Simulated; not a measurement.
**AlPt3C (Pm-3m): from the cell to its phonons**

Aim: the phonons of AlPt3C (Pm-3m) at a cell relaxed beforehand at this level. After the zone centre comes a 4×4×4 q mesh on a 8×8×8 k mesh.

Method: DFT PBEsol, scalar-relativistic, plane waves, PAW; PAW set soft_1.

## (1) The structure

It takes space group Pm-3m (No. 221, cubic). The conventional cell has a = 4.133 Å, b = 4.133 Å, c = 4.133 Å, α = 90.00°, β = 90.00°, γ = 90.00°. Al has 12 Pt at 2.92 Å nearest. Nearest to Pt lie 2 C at 2.07 Å and 8 Pt at 2.92 Å and 4 Al at 2.92 Å. C has 6 Pt at 2.07 Å nearest. Farther neighbours are not listed.

## (2) Linear response at the zone centre

The cell comes from relaxations at this level that are not shown. The zone centre comes first: it holds the modes that light can see, as far as symmetry allows. No field response is asked, since the mesh shows no gap.

input.yaml

```yaml
crystal:
  lattice:
    - [4.1327502067, 0.0, 0.0]
    - [0.0, 4.1327502067, 0.0]
    - [0.0, 0.0, 4.1327502067]
  atoms:
    - { symbol: Al, position: [0.0, 0.0, 0.0] }
    - { symbol: Pt, position: [0.0, 0.5, 0.5] }
    - { symbol: Pt, position: [0.5, 0.0, 0.5] }
    - { symbol: Pt, position: [0.5, 0.5, 0.0] }
    - { symbol: C, position: [0.5, 0.5, 0.5] }
kpoints:
  mp_grid: { grid: [8, 8, 8] }
hamiltonian:
  xc: pbesol
  pseudopotentials: { kind: paw, paw: { folder: soft_1 }, xc_functional: pbe }
scf:
  occupations: { method: methfessel_paxton, width: 0.2 }
output:
  eigenvalues: true
phonons:
  method: dfpt
```

Run with:

```bash
dft run input.yaml --threads 4 --pin off --max-ram 10240MiB --backend cpu --events-out ev --progress --plain --runs-dir out
```

Numbers of over 12 decimals in the logs are rounded to 6 here.

The program printed:

```text
zone centre: on kpoints.mp_grid the ground state, and the responses unless they are solved on pairs of k-points, stand on 125 of the mesh's 512 k-points, reduced under 8 symmetry operations, with k and −k counted as one. Each operation leaves every solved displacement unchanged or reverses it
Engine: dft, x86_64-unknown-linux-gnu
Pseudopotentials: kind: paw
Pseudopotential: Al, paw, valence charge 3, recommended cutoff 420 eV (normal), soft_1/Al.paw
Pseudopotential: Pt, paw, valence charge 18, recommended cutoff 420 eV (normal), soft_1/Pt.paw
Pseudopotential: C, paw, valence charge 4, recommended cutoff 420 eV (normal), soft_1/C.paw
Functional definition: PBEsol
  exchange = pbesol_x
  correlation = pbesol_c
Crystal: 5 atoms, lattice volume = 70.586 Å³
Basis set: ecut = 420 eV, 1357 PW (Γ), exchange–correlation on 60×60×60 points (8 copies of the dense FFT grid, shifted against one another)
Bands: 37, of which v1, the nominal top of the filled ones, is band 31 counted from 1 (30 counted from 0)
Symmetry: 48 space group operations
k-points: 125 of 512 (irreducible under 8 space group operations)
Non-local potential: Al, projectors of the file, l = 0: 2, l = 1: 2, l = 2: 1
Non-local potential: Pt, projectors of the file, l = 0: 3, l = 1: 2, l = 2: 2, l = 3: 1
Non-local potential: C, projectors of the file, l = 0: 2, l = 1: 2, l = 2: 1
PAW form: soft (Blöchl's): semilocal exchange-correlation on the pseudo side does not see the compensation charge
PAW frozen core: Al, regenerated for the run's functional, and the local potential with it (the file was generated under x = pbe(κ = 0.804, μ = 0.219515), c = pbe(β = 0.066725))
PAW frozen core: Pt, regenerated for the run's functional, and the local potential with it (the file was generated under x = pbe(κ = 0.804, μ = 0.219515), c = pbe(β = 0.066725))
PAW frozen core: C, regenerated for the run's functional, and the local potential with it (the file was generated under x = pbe(κ = 0.804, μ = 0.219515), c = pbe(β = 0.066725))
PAW one-centre angular grid: Al, 110 points (default); XC on 64 Gauss nodes
PAW one-centre angular grid: Pt, 590 points (default); XC on 64 Gauss nodes
PAW one-centre angular grid: C, 110 points (default); XC on 64 Gauss nodes
Initial density: superposition of atomic densities (chi_scale 0.1, normalization cell, long waves kept (reshape's long-wave potential 0.00 eV rms))
Initial wavefunctions: pseudopotential atomic-orbital guess
Functional: x = pbesol(κ = 0.804, μ = 0.123457), c = pbesol(β = 0.046)
SCF iter   1: F=—  HF=-37928.389602 eV  |F-HF|=—  |Δ(HF+E_count)|=         —  Δρ=9.89e-2  dr2=7.82e0  ethr=3.10e-3  ⟨swp⟩=5.1  Hψ=15286  notcnv=0
preconditioner: auto → Kerker (q_TF=auto, 2.663 Å⁻¹)  [metal: Δε(μ)=0.041 eV  Ē_g=7.944 eV  σ=0.200 eV  W_gap=0.17  n_scr=26 (ndim 8)  ℏωp=26.9 eV  f_vac=0.000  D(μ)=3.77/eV (n_scr^D=32)]
SCF iter   2: F=—  HF=-37926.954298 eV  |F-HF|=—  |Δ(HF+E_count)|=    1.44e0  S|Δr|=    0.00e0  Δρ=4.96e-2  dr2=1.98e0  ethr=3.10e-3  ⟨swp⟩=2.1  Hψ=7866  notcnv=0  defer=113
SCF iter   3: F=—  HF=-37926.456760 eV  |F-HF|=—  |Δ(HF+E_count)|=   4.98e-1  S|Δr|=    0.00e0  Δρ=7.43e-3  dr2=3.24e-2  ethr=3.10e-3  ⟨swp⟩=2.0  Hψ=7469  notcnv=0  defer=113
SCF iter   4: F=—  HF=-37926.449535 eV  |F-HF|=—  |Δ(HF+E_count)|=   7.22e-3  S|Δr|=    0.00e0  Δρ=1.32e-3  dr2=1.27e-3  ethr=5.32e-5  ⟨swp⟩=1.0  Hψ=5646  notcnv=0  defer=111
SCF iter   5: F=—  HF=-37926.449257 eV  |F-HF|=—  |Δ(HF+E_count)|=   2.78e-4  S|Δr|=    0.00e0  Δρ=3.60e-4  dr2=1.15e-4  ethr=2.08e-6  ⟨swp⟩=2.2  Hψ=6130  notcnv=0  defer=111
SCF iter   6: F=—  HF=-37926.449216 eV  |F-HF|=—  |Δ(HF+E_count)|=   4.09e-5  S|Δr|=    0.00e0  Δρ=6.22e-5  dr2=3.12e-6  ethr=1.88e-7  ⟨swp⟩=2.0  Hψ=5685  notcnv=0  defer=111
SCF iter   7: F=—  HF=-37926.449219 eV  |F-HF|=—  |Δ(HF+E_count)|=   2.39e-6  S|Δr|=    0.00e0  Δρ=1.23e-5  dr2=1.11e-7  ethr=5.11e-9  ⟨swp⟩=2.0  Hψ=6316  notcnv=0  defer=111
SCF iter   8: F=—  HF=-37926.449219 eV  |F-HF|=—  |Δ(HF+E_count)|=   1.53e-8  S|Δr|=    0.00e0  Δρ=2.13e-6  dr2=3.29e-9  ethr=1.81e-10  ⟨swp⟩=2.0  Hψ=6650  notcnv=0  defer=111
SCF iter   9: F=—  HF=-37926.449219 eV  |F-HF|=—  |Δ(HF+E_count)|=  2.33e-10  S|Δr|=    0.00e0  Δρ=4.44e-7  dr2=2.94e-10  ethr=5.39e-12  ⟨swp⟩=2.5  Hψ=7347  notcnv=0  defer=111
SCF iter  10: F=—  HF=-37926.449219 eV  |F-HF|=—  |Δ(HF+E_count)|=  7.28e-11  S|Δr|=    0.00e0  Δρ=9.65e-8  dr2=1.52e-11  ethr=1.00e-12  ⟨swp⟩=1.1  Hψ=4533  notcnv=0  defer=111
SCF iter  11: F=-37926.449219 eV  HF=-37926.449219 eV  |F-HF|=2.18e-11  |Δ(HF+E_count)|=  2.18e-11  S|Δr|=    0.00e0  Δρ=2.36e-8  dr2=3.77e-13  ethr=1.00e-12  ⟨swp⟩=9.7  Hψ=19646  notcnv=0
SCF 1 converged in 11 iterations: F = -37926.449219 eV  dr2 = 3.77e-13
  greatest PAW one-centre occupation: 1.000 electrons in one spin orbital (limit 2), on the Pt atom at site 3 (counted from 0), in its partial waves of l = 0
DFPT response loops at Γ: preconditioner auto → Kerker (q_TF=auto, 2.663 Å⁻¹) (partly filled bands, converged f_vac=0.000); β = 1.00, the filter's whole step (`scf.mixing.beta` (0.50) is not read by the response loops under this deck's `scf.mixing.preconditioner`; to damp them name `kerker` or `kerker_dos`, under which they read `scf.mixing.beta`, and type it under 1.00, their step now; both keys bind the ground state too); Broyden in place of MSR1
SCF converged after 11 iterations
Stability not checked: this state was not tested for a lower state beside it, because cold or Methfessel-Paxton smearing, or corrected tetrahedra, fill the levels in a way that the test cannot read (fill_not_monotonic; see scf.lower_state_search)
Free energy (F): -37926.449219 eV
Harris-Foulkes:  -37926.449219 eV  (|F-HF|=2.18e-11)
Internal energy: -37926.444465 eV  (E = F + TS)
E sigma→0 (E₀):  -37926.448030 eV
Entropy (-TS):   -0.004753 eV (-0.951 meV/atom)
Fermi energy:    18.302395 eV
Step filling:    the computed levels leave a gap of 0.0000 eV = 0.0 smearing widths at the electron count; against every level under it full and every level over it empty, smearing changes F+E_penalty+E_count by -4.707 meV and its σ→0 estimate by -3.519 meV
--- Per-component energies (eV) ---
  E_band       = -616.201419
  E_kinetic    = 1904.397736
  E_local      = -6262.379771  (includes V_loc(G=0)·N_el)
  E_nonlocal   = 655.010104
  E_hartree    = 2479.120292
  E_xc         = -777.401753
  E_vxc        = -900.318753  (∫ρ·V_xc dr)
  E_paw        = -28590.589176  (= ΣΔE_a)
  E_vpaw       = -971.154532  (= ΣTr[D̂ρ^β])
  E_aug_tail   = 0.003225  (compensation charges beyond the density's cutoff)
  E_ewald      = -7335.506457
  E_core_change = 0.901333  (= ΣΔE_core)
  E_smearing   = -0.004753  (= −TS)
  E_closure    = -0.000000  (closes the sum)
  Σ components = -37926.449219   (vs F -37926.449219, Δ=0.00e0)
--- Band table (eV; the first three rows and the last of 125) ---
  k-point 0: bands = [... 27 lower, 17.3613, 17.3866, 17.3866, 17.3866, 19.4360, 19.4360, 19.4360, 21.0105, ... 2 higher]
  k-point 1: bands = [... 27 lower, 17.2216, 17.3870, 17.4786, 17.4786, 19.2225, 19.6929, 19.6929, 21.3439, ... 2 higher]
  k-point 2: bands = [... 27 lower, 16.8195, 17.3878, 17.7055, 17.7055, 19.3270, 20.3977, 20.3977, 21.4731, ... 2 higher]
  k-point 124: bands = [... 27 lower, 15.8710, 17.1705, 17.1705, 17.1705, 19.3489, 19.3489, 19.3489, 19.7042, ... 2 higher]
--- Phonons (Γ-DFPT): 4 representative perturbations + reference, on 125 of 512 k-points (Σ response iterations 14) ---
  k mesh reduced under 8 symmetry operations, with k and −k counted as one. Each operation leaves every solved displacement unchanged or reverses it
  ASR residual: 1.425e-5 → 0.000e0 eV/Å²; symmetrization residual: 3.738e-6 eV/Å²
  ASR residual per site (eV/Å²): 9.96e-6 1.43e-5 1.43e-5 1.43e-5 7.12e-6
  Γ frequencies (cm⁻¹): -94.11 -94.11 -94.11 -70.75 -70.75 -70.75 0.00 0.00 0.00 75.33 75.33 75.33 437.22 437.22 437.22
  non-analytic LO–TO correction: not included (Born effective charges unavailable; polar crystals: no LO–TO splitting at Γ)
```

Wall time 26 s (4 threads of Intel Xeon Platinum 8488C (Sapphire Rapids), shared host); peak memory 1.3 GiB; 97 s of CPU time.

Numbers from this step:

```
volume per atom                                         : 14.12 Å³
gap on the k-mesh                                       : 0 eV
sum-rule residual before enforcement                    : 1.43e-5 eV/Å²
point group                                             : m-3m
highest optical mode at the zone centre (no LO-TO term) : 437.2 cm⁻¹
lowest optical zone-centre mode                         : -94.11 cm⁻¹
```

Patterns of degenerate modes are one choice out of their space. Modes at Γ, with each element's share of the kinetic energy (negative means imaginary):

| mode | frequency (cm⁻¹) | symmetry | Al % | Pt % | C % |
| --- | --- | --- | --- | --- | --- |
| 1 | -94.1 | T2u | 0 | 100 | 0 |
| 2 | -94.1 | T2u | 0 | 100 | 0 |
| 3 | -94.1 | T2u | 0 | 100 | 0 |
| 4 | -70.8 | T1u | 28 | 63 | 9 |
| 5 | -70.8 | T1u | 28 | 63 | 9 |
| 6 | -70.8 | T1u | 28 | 63 | 9 |
| 7 | 0.0 | acoustic | 4 | 94 | 2 |
| 8 | 0.0 | acoustic | 4 | 94 | 2 |
| 9 | 0.0 | acoustic | 4 | 94 | 2 |
| 10 | 75.3 | T1u | 67 | 31 | 2 |
| 11 | 75.3 | T1u | 67 | 31 | 2 |
| 12 | 75.3 | T1u | 67 | 31 | 2 |
| 13 | 437.2 | T1u | 0 | 12 | 87 |
| 14 | 437.2 | T1u | 0 | 12 | 87 |
| 15 | 437.2 | T1u | 0 | 12 | 87 |

Displacements in mode 3 (-94.1 cm⁻¹), the largest set to 1:
```
Al1  0.00  0.00  0.00
Pt2  0.00 -1.00 -0.24
Pt3 -0.04  0.00  0.24
Pt4  0.04  1.00  0.00
C5   0.00  0.00  0.00
```

Displacements in mode 11 (75.3 cm⁻¹), the largest set to 1:
```
Al1 -0.19  0.00  1.00
Pt2  0.05  0.00  0.06
Pt3 -0.01  0.00  0.06
Pt4 -0.01  0.00 -0.24
C5   0.05  0.00 -0.27
```

Before it was imposed, the acoustic sum rule was missed by 1.4e-5 eV/Å². Small misses are needed for a sound result but don't prove that mesh and cutoff are converged. The lowest optical mode is imaginary, 94.1i cm⁻¹, so the energy falls along it.

## (3) Phonons on a q mesh

Stability and thermal properties need the whole zone. Linear response on a 4×4×4 q mesh gives force constants as far as a supercell of that size would.

Edit input.yaml of step 2 so:

```diff
@@ -22 +22,8 @@
   method: dfpt
+  qmesh: [4, 4, 4]
+  temperatures: { t_max: 1000, t_step: 50 }
+  qpath:
+    path:
+      - [[0.0, 0.0, 0.0], [0.0, 0.5, 0.0], [0.5, 0.5, 0.0], [0.0, 0.0, 0.0], [0.5, 0.5, 0.5], [0.0, 0.5, 0.0]]
+      - [[0.5, 0.5, 0.5], [0.5, 0.5, 0.0]]
+    npoints: 10
```

The program printed:

```text
[...]
Crystal: 5 atoms, lattice volume = 70.586 Å³
Basis set: ecut = 420 eV, 1357 PW (Γ), exchange–correlation on 60×60×60 points (8 copies of the dense FFT grid, shifted against one another)
Bands: 37, of which v1, the nominal top of the filled ones, is band 31 counted from 1 (30 counted from 0)
Symmetry: 48 space group operations
k-points: 35 of 512
[...]
SCF iter   1: F=—  HF=-37928.389715 eV  |F-HF|=—  |Δ(HF+E_count)|=         —  Δρ=9.89e-2  dr2=7.82e0  ethr=3.10e-3  ⟨swp⟩=5.1  Hψ=4344  notcnv=0
[...]
SCF iter  11: F=-37926.449219 eV  HF=-37926.449219 eV  |F-HF|=7.28e-12  |Δ(HF+E_count)|=    0.00e0  S|Δr|=    0.00e0  Δρ=2.36e-8  dr2=3.77e-13  ethr=1.00e-12  ⟨swp⟩=9.5  Hψ=5450  notcnv=0
SCF 1 converged in 11 iterations: F = -37926.449219 eV  dr2 = 3.77e-13
[...]
phonons: the bands overlap, so this run is a metal and interpolates without the dipole-dipole term. If the crystal is really an insulator or semiconductor, its LO-TO splitting is missing
NSCF: frozen V_eff on 35 k-points
[...]
DFPT response loops at q = (0, 0, 0) (fractional): preconditioner auto → Kerker (q_TF=auto, 2.663 Å⁻¹) (partly filled bands, converged f_vac=0.000); β = 1.00, the filter's whole step (`scf.mixing.beta` (0.50) is not read by the response loops under this deck's `scf.mixing.preconditioner`; to damp them name `kerker` or `kerker_dos`, under which they read `scf.mixing.beta`, and type it under 1.00, their step now; both keys bind the ground state too); Broyden in place of MSR1
[...]
SCF converged after 11 iterations
[...]
Free energy (F): -37926.449219 eV
[...]
Internal energy: -37926.444465 eV  (E = F + TS)
E sigma→0 (E₀):  -37926.448030 eV
Entropy (-TS):   -0.004753 eV (-0.951 meV/atom)
Fermi energy:    18.302395 eV
[...]
--- Band table (eV; the first three rows and the last of 35) ---
  k-point 0: bands = [... 27 lower, 17.3613, 17.3866, 17.3866, 17.3866, 19.4360, 19.4360, 19.4360, 21.0105, ... 2 higher]
  k-point 1: bands = [... 27 lower, 17.2216, 17.3870, 17.4786, 17.4786, 19.2225, 19.6929, 19.6929, 21.3439, ... 2 higher]
  k-point 2: bands = [... 27 lower, 16.8195, 17.3878, 17.7055, 17.7055, 19.3270, 20.3977, 20.3977, 21.4731, ... 2 higher]
  k-point 34: bands = [... 27 lower, 15.8710, 17.1705, 17.1705, 17.1705, 19.3489, 19.3489, 19.3489, 19.7042, ... 2 higher]
--- Phonons (Γ-DFPT): 4 representative perturbations + reference (Σ response iterations 14) ---
  ASR residual: 1.472e-5 → 0.000e0 eV/Å²; symmetrization residual: 4.177e-6 eV/Å²
  ASR residual per site (eV/Å²): 9.80e-6 1.47e-5 1.47e-5 1.47e-5 5.05e-6
[...]
--- Phonons (arbitrary-q DFPT): 10 irreducible q on the 4×4×4 mesh ---
  q = [0.0000, 0.0000, 0.0000] (star 1, of the zone-centre solve; hermiticity 5.30e-7, symmetrization 1.87e-12): -94.11 -94.11 -94.11 -70.75 -70.75 -70.75 -0.00 -0.00 0.00 75.33 75.33 75.33 437.22 437.22 437.22
  q = [0.0000, 0.0000, 0.2500] (star 6, 9 solved perturbations in 1560 linear systems a pass and spin channel, the states on 200 of 512 k-point pairs; hermiticity 4.97e-7, symmetrization 1.04e-12): -94.62 -92.31 -92.31 -67.81 -67.81 -49.36 23.03 23.03 86.39 86.39 120.66 127.54 427.93 427.93 577.60
[...]
q = [0.0000, 0.2500, -0.5000] (star 12, 15 solved perturbations on 200 of 512 k-point pairs; hermiticity 4.70e-7, symmetrization 2.75e-14): -108.26 -106.62 -103.26 -89.20 -66.61 -65.12 45.25 98.73 108.40 110.61 149.09 172.67 415.25 570.50 679.67
[...]
sum rule: each row above includes the acoustic sum rule's correction from the zone centre's row sums; it moved no ω² by more than (0.34 cm⁻¹)²
  mesh force constants: q→R imaginary residual 5.71e-19; ASR residual 1.472e-5 → 0.000e0 eV/Å²; symmetrization residual 2.309e-14 eV/Å²
  interpolated dispersion: 62 rows × 15 modes
  density of states and harmonic sums: on the 16×16×16 q-mesh, interpolated from the force constants of a 4×4×4 supercell (no non-analytic term)
  largest difference from the sums on the solved wave vectors: F 3.28e-3 eV, S 9.00e-6 and C_V 3.48e-6 eV/K
  zero-point energy: 0.145623 eV/cell   skipped modes (ω ≤ 0): 996, of them read as no rigid motion or as one in doubt: 993 (6.006e0 modes/cell left out, lowest -121.60 cm⁻¹)   left out of the sums: 4.00e-1 of the cell's modes: C_V's classical limit lies that fraction below 3 k_B per atom; for a crystal, a wire or a layer, F and S can be off by more, and a phonons.interpolated_qmesh denser along its periods is the remedy for the sampling
```

Run time: 11 min. Hardware: 4 threads; peak memory 3 GiB; 41 min of CPU time.

This step gave:

```yaml
sum_rule_residual_before_enforcement: 1.47e-5 eV/Å²
lowest_frequency_on_the_path: -121.6 cm⁻¹
highest_frequency_on_the_path_or_at_a_solved_wavevector: 683.7 cm⁻¹
lowest_mode_on_the_q_mesh_acoustic_modes_at_gamma_apart: -121.6 cm⁻¹
```

Frequencies (cm⁻¹) solved at each irreducible wavevector; negative means imaginary. Frequencies by wavevector, by row:

| q in reciprocal lattice units | star | mode 1 | mode 2 | mode 3 | mode 4 | mode 13 | mode 14 | mode 15 |
| --- | --- | --- | --- | --- | --- | --- | --- | --- |
| 0 0 0 | 1 | -94.1 | -94.1 | -94.1 | -70.8 | 437.2 | 437.2 | 437.2 |
| 0 0 0.25 | 6 | -94.6 | -92.3 | -92.3 | -67.8 | 427.9 | 427.9 | 577.6 |
| 0 0 -0.5 | 3 | -96.7 | -94.6 | -94.6 | -70.1 | 411.3 | 411.3 | 683.6 |
| 0 0.25 0.25 | 12 | -107.7 | -97.8 | -92.9 | -79.3 | 418.9 | 566.3 | 582.8 |
| 0 0.25 -0.5 | 12 | -108.3 | -106.6 | -103.3 | -89.2 | 415.2 | 570.5 | 679.7 |
| 0 -0.5 -0.5 | 3 | -121.6 | -121.6 | -111.2 | -111.2 | 424.1 | 681.3 | 681.3 |
| 0.25 0.25 0.25 | 8 | -113.8 | -97.7 | -94.9 | -94.9 | 560.5 | 581.8 | 581.8 |
| 0.25 0.25 -0.5 | 12 | -104.5 | -102.1 | -101.2 | -100.4 | 571.6 | 582.2 | 677.4 |
| 0.25 -0.5 -0.5 | 6 | -103.3 | -103.3 | -95.7 | -95.7 | 579.7 | 676 | 676 |
| -0.5 -0.5 -0.5 | 1 | -78.2 | -78.2 | -78.2 | -67.7 | 673.6 | 673.6 | 673.6 |

[end of part 1 of 2]

[Logs are printed without paths, hosts, clocks, repeated set-up lines and the standing remarks that a program may print on its own settings, such as how far it seeks lower states.]

[Hosts, paths, dates, database ids (printed as entryN), source tags and the programs' standing remarks are cut or masked in the printed files.]
